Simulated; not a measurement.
# linear Na chain under tension and compression

Wanted: energy, moment and open channels of the linear Na chain from 12 % compression to 30 % stretch.

Main program and level: unnamed code; DFT LDA, plane waves, PAW; relaxation of a chain's period, in the first sound run; inputs show where later runs differ.

**1. The starting structure**

The cell holds 1 atom: 1 Na. Cell: a = 7.500 Å, b = 7.500 Å, c = 3.088 Å, α = 90.0°, β = 90.0°, γ = 90.0°. Vacuum lies along a and b. The structure's axis is c.

**2. Relaxing the period**

Band widths follow the bond lengths, so the chain is relaxed first. The atoms and the third cell vector are free; the box across stays fixed as vacuum. Moments are seeded so that a magnetic state can form if it lies lower. A Fermi-Dirac smearing is set since the result may be a metal. The pressure printed is a third of the stress's trace over the whole box, vacuum included; only the stress along the axis is relaxed.

Contents of input.yaml:

```yaml
crystal:
  lattice:
    - [7.5, 0.0, 0.0]
    - [0.0, 7.5, 0.0]
    - [0.0, 0.0, 3.0876]
  atoms:
    - { symbol: Na, position: [0.5, 0.5, 0.0], spin: 0.5 }
magnetization:
  spin_polarized: true
kpoints:
  mp_grid: { grid: [1, 1, 26] }
scf:
  occupations: { method: fermi_dirac, width: 0.05 }
hamiltonian:
  xc: lda
relax:
  cell: { fix: [a, b, alpha, beta, gamma] }
  max_steps: 60
```

Launch:

```console
$ dft run input.yaml --threads 4 --pin off --max-ram 8192MiB --backend cpu --events-out ev --progress --plain --runs-dir out
```

Numbers of over 12 decimals in the logs are rounded to 6 here.

What it wrote:

```text
Engine: dft, aarch64-unknown-linux-gnu
Pseudopotentials: kind: paw
Pseudopotential: Na, paw, valence charge 9, recommended cutoff 420 eV (normal), Na.paw
Functional definition: SPW92
  exchange = slater_x
  correlation = pw_c
Crystal: 1 atoms, lattice volume = 173.678 Å³
Basis set: ecut = 420 eV, 3395 PW (Γ)
Bands: 9, of which v1, the nominal top of the filled ones, is band 5 counted from 1 (4 counted from 0)
Symmetry: 16 space group operations
Space group: P4/mmm (ITA 123), of the structure as read, at distance tolerance 5.6e-5 Å
Magnetic group: BNS 123.339 (UNI 999), of the structure as read, at distance tolerance 5.6e-5 Å
k-points: 14 of 26
Non-local potential: Na, projectors of the file, l = 0: 3, l = 1: 2, l = 2: 1
PAW form: soft (Blöchl's): semilocal exchange-correlation on the pseudo side does not see the compensation charge
PAW frozen core: Na, regenerated for the run's functional, and the local potential with it (the file was generated under x = pbe(κ = 0.804, μ = 0.219515), c = pbe(β = 0.066725))
PAW one-centre angular grid: Na, 110 points (default); XC on 64 Gauss nodes
Initial density: superposition of atomic densities (neutral atoms: chi_scale 0, normalization atom)
Starting moments: Σ|m| = 0.5 μB on 1 of 1 site
Initial wavefunctions: pseudopotential atomic-orbital guess
Functional: x = slater, c = lda
iter 1 solved again at ethr=2.31e-4 eV; its pass at ethr=3.10e-3 eV (dr2=2.08e-2 eV) is discarded
SCF iter   1: F=—  HF=-1465.960196 eV  |F-HF|=—  |Δ(HF+E_count)|=         —  Δρ=1.79e-2 (↑1.79e-2 ↓1.48e-2)  dr2=2.14e-2  dr2_m=4.22e-1  M=0.015 μB ∫|m|=0.032 μB  β_m=0.30  ethr=2.31e-4  ⟨swp⟩=1.1  Hψ=2040  notcnv=0
preconditioner: auto → none  [insulator: Δε(μ)=0.205 eV  Ē_g=4.137 eV  σ=0.050 eV  W_gap=0.77  n_scr=8 (ndim 8)  ℏωp=2.8 eV  f_vac=0.529  D(μ)=0.36/eV (n_scr^D=0)  ε∞_Penn≈1.5]
SCF iter   2: F=—  HF=-1466.002209 eV  |F-HF|=—  |Δ(HF+E_count)|=   4.20e-2  Δρ=1.23e-2 (↑1.23e-2 ↓1.09e-2)  dr2=7.93e-3  dr2_m=2.14e-1  M=0.010 μB ∫|m|=0.023 μB  β_m=0.30  ethr=2.31e-4  ⟨swp⟩=1.6  Hψ=357  notcnv=0
SCF iter   3: F=—  HF=-1466.025503 eV  |F-HF|=—  |Δ(HF+E_count)|=   2.33e-2  Δρ=8.46e-3 (↑8.06e-3 ↓8.46e-3)  dr2=5.42e-4  dr2_m=1.09e-1  M=0.007 μB ∫|m|=0.017 μB  β_m=0.30  ethr=8.81e-5  ⟨swp⟩=2.5  Hψ=444  notcnv=0
SCF iter   4: F=—  HF=-1466.037330 eV  |F-HF|=—  |Δ(HF+E_count)|=   1.18e-2  Δρ=5.89e-3 (↑5.88e-3 ↓5.89e-3)  dr2=1.67e-5  dr2_m=5.51e-2  M=0.005 μB ∫|m|=0.013 μB  β_m=0.30  ethr=6.02e-6  ⟨swp⟩=1.8  Hψ=322  notcnv=0
SCF iter   5: F=—  HF=-1466.043285 eV  |F-HF|=—  |Δ(HF+E_count)|=   5.96e-3  Δρ=4.20e-3 (↑4.19e-3 ↓4.20e-3)  dr2=6.79e-6  dr2_m=2.80e-2  M=0.004 μB ∫|m|=0.009 μB  β_m=0.30  ethr=1.86e-7  ⟨swp⟩=2.0  Hψ=378  notcnv=0
SCF iter   6: F=—  HF=-1466.046302 eV  |F-HF|=—  |Δ(HF+E_count)|=   3.02e-3  Δρ=2.99e-3 (↑2.99e-3 ↓2.99e-3)  dr2=3.43e-8  dr2_m=1.43e-2  M=0.003 μB ∫|m|=0.007 μB  β_m=0.30  ethr=1.11e-9  ⟨swp⟩=3.0  Hψ=975  notcnv=0
Mixer restart at iter 6: flushing history
spin-set hold released at iteration 6 (site moments contracting): the magnetisation degrees of freedom join the quasi-Newton model from the next iteration; the mixer history was flushed
SCF iter   7: F=—  HF=-1466.047831 eV  |F-HF|=—  |Δ(HF+E_count)|=   1.53e-3  Δρ=2.14e-3 (↑2.14e-3 ↓2.14e-3)  dr2=1.31e-8  dr2_m=7.26e-3  M=0.002 μB ∫|m|=0.005 μB  β_m=0.65  ethr=3.81e-10  ⟨swp⟩=4.6  Hψ=773  notcnv=0
SCF iter   8: F=—  HF=-1466.049420 eV  |F-HF|=—  |Δ(HF+E_count)|=   1.59e-3  Δρ=2.40e-5 (↑2.40e-5 ↓2.36e-5)  dr2=5.17e-9  dr2_m=8.98e-7  M=0.000 μB ∫|m|=0.000 μB  β_m=0.82  ethr=1.45e-10  ⟨swp⟩=6.0  Hψ=958  notcnv=0
SCF iter   9: F=—  HF=-1466.049422 eV  |F-HF|=—  |Δ(HF+E_count)|=   1.39e-6  Δρ=5.72e-6 (↑5.13e-6 ↓5.72e-6)  dr2=1.44e-9  dr2_m=4.63e-8  M=0.000 μB ∫|m|=0.000 μB  β_m=0.91  ethr=5.75e-11  ⟨swp⟩=3.6  Hψ=656  notcnv=0
SCF iter  10: F=—  HF=-1466.049422 eV  |F-HF|=—  |Δ(HF+E_count)|=   8.59e-8  Δρ=8.82e-7 (↑8.82e-7 ↓8.71e-7)  dr2=2.40e-9  dr2_m=3.15e-11  M=0.000 μB ∫|m|=0.000 μB  β_m=0.73  ethr=1.60e-11  ⟨swp⟩=3.2  Hψ=606  notcnv=0
SCF iter  11: F=—  HF=-1466.049422 eV  |F-HF|=—  |Δ(HF+E_count)|=   1.84e-9  Δρ=1.19e-7 (↑1.19e-7 ↓1.18e-7)  dr2=1.78e-13  dr2_m=2.23e-11  M=0.000 μB ∫|m|=0.000 μB  β_m=0.87  ethr=1.60e-11  ⟨swp⟩=3.0  Hψ=616  notcnv=0
SCF iter  12: F=-1466.049422 eV  HF=-1466.049422 eV  |F-HF|=3.18e-12  |Δ(HF+E_count)|=  1.43e-10  Δρ=1.96e-8 (↑1.89e-8 ↓1.96e-8)  dr2=3.75e-15  dr2_m=5.88e-13  M=0.000 μB ∫|m|=0.000 μB  ethr=1.00e-12  ⟨swp⟩=1.8  Hψ=396  notcnv=0
WARN: the starting moments were not kept: the SCF closed with an absolute magnetisation of 1.0e-6 μB, where they sum to 0.5 μB in size (1 site). That is at most 0.1 of that sum. Measured as dr2_m measures the in/out step, that magnetisation stands 1.0e-13 eV from none, at or under the dr2_threshold of 1.0e-7 eV: it is no larger than a step whose dr2_m would equal this threshold. The system may hold no moment; this SC [...]
SCF 1 converged in 12 iterations: F = -1466.049422 eV  dr2 = 3.75e-15
  greatest PAW one-centre occupation: 0.999 electrons in one spin orbital (limit 2), on the Na atom at site 0 (counted from 0), in its partial waves of l = 0
relax step   1: F+E_penalty+E_count = -1466.04942172 eV  Δ(F+E_penalty+E_count) = +0.000e0 eV  max|allowed force component| = 0.000e0 eV/Å  Δτ_max = 0.0000 Å  P = -0.146 GPa  Ω = 173.678 Å³  fix = [a, b, alpha, beta, gamma]  reactions: a -0.394, b -0.394 GPa  (12 SCF iters, dr2 threshold 1.00e-7 eV, accepted)
Crystal: 1 atoms, lattice volume = 174.692 Å³
Basis set: ecut = 420 eV, 3427 PW (Γ)
Initial density: handed on by an earlier stage of this run
Starting moments: Σ|m| = 0.5 μB on 1 of 1 site; this step starts from the density that it was given
Initial wavefunctions: those handed on with the density
iter 1 solved again at ethr=8.54e-8 eV; its pass at ethr=3.10e-3 eV (dr2=7.69e-6 eV) is discarded
SCF iter   1: F=—  HF=-1466.051505 eV  |F-HF|=—  |Δ(HF+E_count)|=         —  Δρ=9.81e-5 (↑9.81e-5 ↓8.06e-5)  dr2=4.25e-6  dr2_m=1.25e-5  M=-0.000 μB ∫|m|=0.000 μB  β_m=0.30  ethr=8.54e-8  ⟨swp⟩=2.9  Hψ=2143  notcnv=0
preconditioner: auto → none  [insulator: Δε(μ)=0.300 eV  Ē_g=4.089 eV  σ=0.050 eV  W_gap=0.91  n_scr=8 (ndim 8)  ℏωp=2.8 eV  f_vac=0.555  D(μ)=0.28/eV (n_scr^D=0)  ε∞_Penn≈1.5]
SCF iter   2: F=—  HF=-1466.051509 eV  |F-HF|=—  |Δ(HF+E_count)|=   4.02e-6  Δρ=6.81e-5 (↑6.81e-5 ↓5.70e-5)  dr2=1.77e-6  dr2_m=6.14e-6  M=-0.000 μB ∫|m|=0.000 μB  β_m=0.63  ethr=4.72e-8  ⟨swp⟩=1.0  Hψ=252  notcnv=0
[...]
SCF iter   3: F=—  HF=-1466.059494 eV  |F-HF|=—  |Δ(HF+E_count)|=   2.36e-4  Δρ=2.24e-5 (↑2.02e-5 ↓2.24e-5)  dr2=4.71e-7  dr2_m=6.05e-7  M=-0.000 μB ∫|m|=0.000 μB  β_m=0.65  ethr=1.11e-6  ⟨swp⟩=2.4  Hψ=349  notcnv=0
SCF iter   4: F=—  HF=-1466.059494 eV  |F-HF|=—  |Δ(HF+E_count)|=   1.71e-7  Δρ=7.36e-6 (↑7.36e-6 ↓4.29e-6)  dr2=2.27e-8  dr2_m=5.12e-8  M=-0.000 μB ∫|m|=0.000 μB  β_m=0.69  ethr=1.11e-9  ⟨swp⟩=4.0  Hψ=746  notcnv=0
iter 5 did not close the SCF: its close was put off for a magnetic moment that had not settled (scf_convergence_deferred on its scf_iter line)
SCF iter   5: F=-1466.059494 eV  HF=-1466.059494 eV  |F-HF|=3.67e-9  |Δ(HF+E_count)|=   5.99e-8  Δρ=1.52e-6 (↑1.52e-6 ↓1.18e-6)  dr2=2.63e-10  dr2_m=3.02e-9  M=-0.000 μB ∫|m|=0.000 μB  β_m=0.84  ethr=2.53e-10  ⟨swp⟩=2.0  Hψ=844  notcnv=0
iter 6 did not close the SCF: its close was put off for a magnetic moment that had not settled (scf_convergence_deferred on its scf_iter line)
SCF iter   6: F=-1466.059494 eV  HF=-1466.059494 eV  |F-HF|=1.04e-10  |Δ(HF+E_count)|=   4.57e-9  Δρ=1.29e-7 (↑1.29e-7 ↓1.21e-7)  dr2=3.29e-13  dr2_m=2.59e-11  M=-0.000 μB ∫|m|=0.000 μB  β_m=0.89  ethr=2.92e-12  ⟨swp⟩=1.0  Hψ=746  notcnv=0
SCF iter   7: F=-1466.059494 eV  HF=-1466.059494 eV  |F-HF|=6.14e-12  |Δ(HF+E_count)|=  1.26e-10  Δρ=2.71e-8 (↑2.51e-8 ↓2.71e-8)  dr2=5.04e-14  dr2_m=1.13e-12  M=-0.000 μB ∫|m|=0.000 μB  ethr=1.00e-12  ⟨swp⟩=1.0  Hψ=630  notcnv=0
the starting moments were not kept: the SCF closed with an absolute magnetisation of 1.3e-6 μB, where they sum to 0.5 μB in size (1 site). That is at most 0.1 of that sum. Measured as dr2_m measures the in/out step, that magnetisation stands 1.2e-13 eV from none, at or under the dr2_threshold of 1.0e-7 eV: it is no larger than a step whose dr2_m would equal this threshold.
SCF 3 converged in 7 iterations: F = -1466.059494 eV  dr2 = 5.04e-14
relax step   3: F+E_penalty+E_count = -1466.05949430 eV  Δ(F+E_penalty+E_count) = -7.981e-3 eV  max|allowed force component| = 0.000e0 eV/Å  Δτ_max = 0.0000 Å  P = -0.243 GPa  Ω = 182.254 Å³  energy of the carried Pulay correction = -6.050e-6 eV  fix = [a, b, alpha, beta, gamma]  reactions: a -0.384, b -0.384 GPa  (7 SCF iters, dr2 threshold 1.00e-7 eV, accepted)
[...]
relax step   4: F+E_penalty+E_count = -1466.05964666 eV  Δ(F+E_penalty+E_count) = -1.524e-4 eV  max|allowed force component| = 0.000e0 eV/Å  Δτ_max = 0.0000 Å  P = -0.254 GPa  Ω = 183.360 Å³  energy of the carried Pulay correction = -6.802e-6 eV  fix = [a, b, alpha, beta, gamma]  reactions: a -0.383, b -0.383 GPa  (6 SCF iters, accepted)
Initial wavefunctions: pseudopotential atomic-orbital guess (no wavefunctions were taken with the density)
iter 1 solved again at ethr=8.60e-8 eV; its pass at ethr=3.10e-3 eV (dr2=7.74e-6 eV) is discarded
SCF iter   1: F=—  HF=-1466.058859 eV  |F-HF|=—  |Δ(HF+E_count)|=         —  Δρ=9.18e-5 (↑9.18e-5 ↓9.18e-5)  dr2=1.67e-6  dr2_m=7.11e-13  M=-0.000 μB ∫|m|=0.000 μB  β_m=0.30  ethr=8.60e-8  ⟨swp⟩=3.1  Hψ=2376  notcnv=0
preconditioner: auto → none  [insulator: Δε(μ)=0.273 eV  Ē_g=3.958 eV  σ=0.050 eV  W_gap=0.88  n_scr=8 (ndim 8)  ℏωp=2.7 eV  f_vac=0.549  D(μ)=0.36/eV (n_scr^D=0)  ε∞_Penn≈1.5]
SCF iter   2: F=—  HF=-1466.059305 eV  |F-HF|=—  |Δ(HF+E_count)|=   4.47e-4  Δρ=6.42e-5 (↑6.42e-5 ↓6.42e-5)  dr2=6.51e-7  dr2_m=4.17e-13  M=-0.000 μB ∫|m|=0.000 μB  β_m=0.50  ethr=1.85e-8  ⟨swp⟩=1.5  Hψ=266  notcnv=0
SCF iter   3: F=—  HF=-1466.059666 eV  |F-HF|=—  |Δ(HF+E_count)|=   3.61e-4  Δρ=1.77e-5 (↑1.77e-5 ↓1.77e-5)  dr2=6.05e-8  dr2_m=9.61e-14  M=-0.000 μB ∫|m|=0.000 μB  β_m=0.62  ethr=7.24e-9  ⟨swp⟩=1.6  Hψ=270  notcnv=0
SCF iter   4: F=—  HF=-1466.059694 eV  |F-HF|=—  |Δ(HF+E_count)|=   2.82e-5  Δρ=1.31e-7 (↑1.29e-7 ↓1.31e-7)  dr2=2.20e-10  dr2_m=1.22e-14  M=-0.000 μB ∫|m|=0.000 μB  β_m=0.64  ethr=6.72e-10  ⟨swp⟩=1.5  Hψ=266  notcnv=0
SCF iter   5: F=—  HF=-1466.059694 eV  |F-HF|=—  |Δ(HF+E_count)|=  1.62e-10  Δρ=4.54e-8 (↑4.54e-8 ↓4.52e-8)  dr2=2.61e-11  dr2_m=3.65e-15  M=-0.000 μB ∫|m|=0.000 μB  β_m=0.76  ethr=2.44e-12  ⟨swp⟩=2.4  Hψ=355  notcnv=0
SCF iter   6: F=-1466.059694 eV  HF=-1466.059694 eV  |F-HF|=2.27e-13  |Δ(HF+E_count)|=  1.32e-10  Δρ=4.41e-9 (↑4.32e-9 ↓4.41e-9)  dr2=1.07e-12  dr2_m=6.71e-17  M=-0.000 μB ∫|m|=0.000 μB  ethr=1.00e-12  ⟨swp⟩=4.4  Hψ=758  notcnv=0
the starting moments were not kept: the SCF closed with an absolute magnetisation of 8.7e-9 μB, where they sum to 0.5 μB in size (1 site). That is at most 0.1 of that sum. Measured as dr2_m measures the in/out step, that magnetisation stands 5.5e-18 eV from none, at or under the dr2_threshold of 1.0e-11 eV: it is no larger than a step whose dr2_m would equal this threshold.
SCF 5 converged in 6 iterations: F = -1466.059694 eV  dr2 = 1.07e-12
relax step   5: F+E_penalty+E_count = -1466.05969439 eV  Δ(F+E_penalty+E_count) = -4.773e-5 eV  max|allowed force component| = 0.000e0 eV/Å  Δτ_max = 0.0000 Å  P = -0.253 GPa  Ω = 183.360 Å³  fix = [a, b, alpha, beta, gamma]  reactions: a -0.383, b -0.383 GPa  stress off target by 7.80e-3 GPa on what of the cell is left free  SCF on the basis re-selected at this cell (its energy is not comparable with the rows above)  (6 SCF iters)
basis re-selected at this cell: Δ(F+E_penalty+E_count) = -4.773e-5 eV, ΔP = +0.001 GPa vs the last step (what re-selecting the basis moved, of the pressure what is left beyond the Pulay correction that the steps carried, after the strain that the cell walked since its last selection, with what the two solves' SCF thresholds leave and, on support functions, any second-order correction that the steps lacked; it is no measure of the basis error at this ecutwfc). This SCF's stress stands 7.80e-3 GPa from its target on what of the cell is left free (relax.cell.stress_tol is 5.00e-2 GPa) and its largest allowed force component is 0.00e0 eV/Å (relax.f_tol is 1.00e-2 eV/Å): [rest of the remark cut]
SCF converged after 6 iterations
Magnetization: -0.0000 μB (4.5000 up, 4.5000 down)
Absolute magnetization: 0.0000 μB (∫|ρ↑−ρ↓|, with the PAW one-centre terms)
Spin contamination: 0.0000 ħ² per cell (⟨S²⟩ above its minimum at these occupations)
Per-site moments (μB) at R_I (Å): [(-2.9298867616876053e-9, 1.344641)]
Free energy (F): -1466.059694 eV
Harris-Foulkes:  -1466.059694 eV  (|F-HF|=2.27e-13)
Internal energy: -1466.056108 eV  (E = F + TS)
E sigma→0 (E₀):  -1466.057901 eV
Entropy (-TS):   -0.003587 eV (-3.587 meV/atom)
Fermi energy:    -2.318674 eV
--- Per-component energies (eV) ---
  E_band       = -279.971791
  E_kinetic    = 119.325449
  E_local      = -1989.513111  (includes V_loc(G=0)·N_el)
  E_nonlocal   = 116.557389
  E_hartree    = 780.802665
  E_xc         = -36.362762
  E_vxc        = -47.313418  (∫ρ·V_xc dr)
  E_paw        = -244.750532  (= ΣΔE_a)
  E_vpaw       = -40.633453  (= ΣTr[D̂ρ^β])
  E_aug_tail   = -0.000015  (compensation charges beyond the density's cutoff)
  E_ewald      = -212.256082
  E_core_change = 0.140890  (= ΣΔE_core)
  E_smearing   = -0.003587  (= −TS)
  E_closure    = 0.000000  (closes the sum)
  Σ components = -1466.059694   (vs F -1466.059694, Δ=0.00e0)
--- Forces (eV/Å), atoms counted from 1 ---
  atom   1  Na    -0.00000000    -0.00000000    -0.00000000
  max |Σ_I F_I| component: 5.05e-29 eV/Å
--- Stress (GPa, compression-positive) ---
       -0.382712       0.000000       0.000000
        0.000000      -0.382712       0.000000
        0.000000       0.000000       0.007795
  P = ⅓ Tr σ = -0.2525 GPa (-2.525 kbar)
--- Relaxed structure (4 steps of the walk, 4 accepted, 1 SCFs on fresh bases) ---
  F+E_penalty+E_count = -1466.05969439 eV   max|allowed force component| = 0.000e0 eV/Å   (the final SCF, on the basis selected at the relaxed cell)
  cell:  # Å, volume = 183.3602 Å³
    - [7.5, 0.0, 0.0]
    - [0.0, 7.5, 0.0]
    - [0.0, 0.0, 3.259736]
  atoms:
    - { symbol: Na, position: [0.5, 0.5, 0.0] }
```

The job ended after 5.1 s (4 threads of Arm Neoverse V1, shared host; peak memory 0.34 GiB; 15 s of CPU time).

Step by step:

```tsv
step	energy less that of the first step (eV)	largest force component (eV/Å)	pressure (GPa)	volume (Å³)
1	0.0000	0.0000	-0.15	173.68
2	-0.0021	0.0000	-0.16	174.69
3	-0.0101	0.0000	-0.24	182.25
4	-0.0102	0.0000	-0.25	183.36
5*	-0.0103	0.0000	-0.25	183.36
```

Relaxation steps marked * repeat the geometry before them on a plane-wave basis chosen anew for their cell, so energy and pressure can jump there.

```tsv
cell as run	before	after	change
c (Å)	3.088	3.260	+5.6 %
```

The relaxed structure:

```xyz
1
Lattice="7.5000 0.0000 0.0000 0.0000 7.5000 0.0000 0.0000 0.0000 3.2597" Properties=species:S:1:pos:R:3
Na    3.7500    3.7500    0.0000
```

This step gave:

| Item | Value |
| --- | --- |
| energy at zero smearing | -1466.0579 eV |
| cell length along the wire | 3.260 Å |

The cell's length comes to 3.260 Å with no moment.

**3. The chain at a fixed length, period over the relaxed period 0.88, k-mesh 1×1×28**

This step: DFT LDA, plane waves, PAW; channels and complex bands of a perfect chain.

The period is set to 0.88 times the relaxed one: shorter bonds widen the bands.

The cell differs from the one that the last finished run ended in (c 3.260 → 2.869 Å).

input.yaml, the sections that differ from step 2:

```yaml
crystal:
  lattice:
    - [7.5, 0.0, 0.0]
    - [0.0, 7.5, 0.0]
    - [0.0, 0.0, 2.8685680215]
  atoms:
    - { symbol: Na, position: [0.5, 0.5, 0.0], spin: 0.5 }
kpoints:
  mp_grid: { grid: [1, 1, 28] }
output:
  transmission:
    e_range: [-2, 2]
    de: 0.035
    kmesh: [1, 1]
    reduced_basis: true
    leads: [[0, 0]]
  stress: true
# magnetization, scf, hamiltonian: as in step 2
# relax: removed
```

What it wrote:

```text
[...]
Crystal: 1 atoms, lattice volume = 161.357 Å³
Basis set: ecut = 420 eV, 3145 PW (Γ)
Bands: 9, of which v1, the nominal top of the filled ones, is band 5 counted from 1 (4 counted from 0)
Symmetry: 16 space group operations
[...]
k-points: 15 of 28
[...]
Starting moments: Σ|m| = 0.5 μB on 1 of 1 site
[...]
SCF iter  13: F=-1465.998018 eV  HF=-1465.998018 eV  |F-HF|=1.82e-12  |Δ(HF+E_count)|=  6.06e-10  Δρ=1.19e-8 (↑1.07e-8 ↓1.19e-8)  dr2=2.97e-15  dr2_m=1.86e-13  M=-0.000 μB ∫|m|=0.000 μB  ethr=1.02e-12  ⟨swp⟩=3.0  Hψ=592  notcnv=0
SCF 1 converged in 13 iterations: F = -1465.998018 eV  dr2 = 2.97e-15
[...]
transmission: 8 of 48 steps passed
transmission: 12 of 48 steps passed
[...]
transmission: 48 of 48 steps passed
SCF converged after 13 iterations
Magnetization: -0.0000 μB (4.5000 up, 4.5000 down)
Absolute magnetization: 0.0000 μB (∫|ρ↑−ρ↓|, with the PAW one-centre terms)
[...]
Per-site moments (μB) at R_I (Å): [(-9.746049733454988e-8, 1.183284)]
Free energy (F): -1465.998018 eV
[...]
Internal energy: -1465.992899 eV  (E = F + TS)
E sigma→0 (E₀):  -1465.995458 eV
Entropy (-TS):   -0.005119 eV (-5.119 meV/atom)
Fermi energy:    -2.153584 eV
[...]
--- Stress (GPa, compression-positive) ---
       -0.411416       0.000000       0.000000
        0.000000      -0.411416       0.000000
        0.000000       0.000000       0.996073
  P = ⅓ Tr σ = 0.0577 GPa (0.577 kbar)
--- Band table (eV; the first three rows and the last of 30) ---
[...]
--- Transmission ---
  basis      : 497 plane waves across, 4 finite elements along
  points     : 1, standing for a mesh of 1 x 1
  filling    : by the input's occupations and mesh, since the crystals that have channels conduct as metals do. If one of these is a semiconductor, that mesh has misplaced its level
  energies   : 115 from -2.000000 to 1.990000 eV about the Fermi level, 0.035000 eV apart; the leads are filled to 0.000000 eV, and channels, transmission and decay are at -0.005000 eV
  crystal 0  : Na1, at the sites [0, 0], period 2.8686 Å: whole cells are its period
    offset         : up to 0.0000 Å between an atom of the period and one for which it stands
    filled         : 0.2 meV under the level at which it is neutral
    channels       : 1.000000e0 up, 1.000000e0 down
    conductance    : 1.3774e14 S/m² at 300 K; may be off by some 0.0 % by where its bands' edges are placed, 0.0 % from the distance to neutral
```

The job ended after 9.7 s (4 threads; peak memory 0.36 GiB).

The column dr2 measures how far the density is from self-consistency, as an energy; F and HF (Harris–Foulkes) agree once it is small.

Numbers from this step:

| Quantity | Value |
| --- | --- |
| energy at zero smearing | -1465.9955 eV |
| channels at the energy nearest the Fermi level, spin up | 1 |
| channels at the energy nearest the Fermi level, spin down | 1 |
| conductance of the lead as this run defines it | 1.0000 G₀ |
| band gap | 0 eV |

Table of open channels of the lead by energy, zero at the Fermi level:

```tsv
energy (eV)	spin up	spin down
-2.00	0	0
-1.90	0	0
-1.79	0	0
-1.69	0	0
-1.58	0	0
-1.48	0	0
-1.37	0	0
-1.23	0	0
-1.12	1	1
-1.02	1	1
-0.92	1	1
-0.81	1	1
-0.70	1	1
-0.60	1	1
-0.49	1	1
-0.39	1	1
-0.28	1	1
-0.18	1	1
-0.07	1	1
-0.01	1	1
0.07	1	1
0.17	1	1
0.28	1	1
0.38	1	1
0.48	1	1
0.59	1	1
0.69	1	1
0.80	1	1
0.91	1	1
1.01	1	1
1.11	1	1
1.22	1	1
1.36	1	1
1.47	1	1
1.57	1	1
1.68	1	1
1.78	1	1
1.89	1	1
1.99	3	3
```

At the computed energy nearest the Fermi level there are 1 spin-up and 1 spin-down channels, and the thermal average gives 1.000 G₀.

(Continued in part 2 of 2.)

[Logs are printed without paths, hosts, clocks, repeated set-up lines and the standing remarks that a program may print on its own settings, such as how far it seeks lower states.]

[Hosts, paths, dates, database ids (printed as entryN), source tags and the programs' standing remarks are cut or masked in the printed files.]
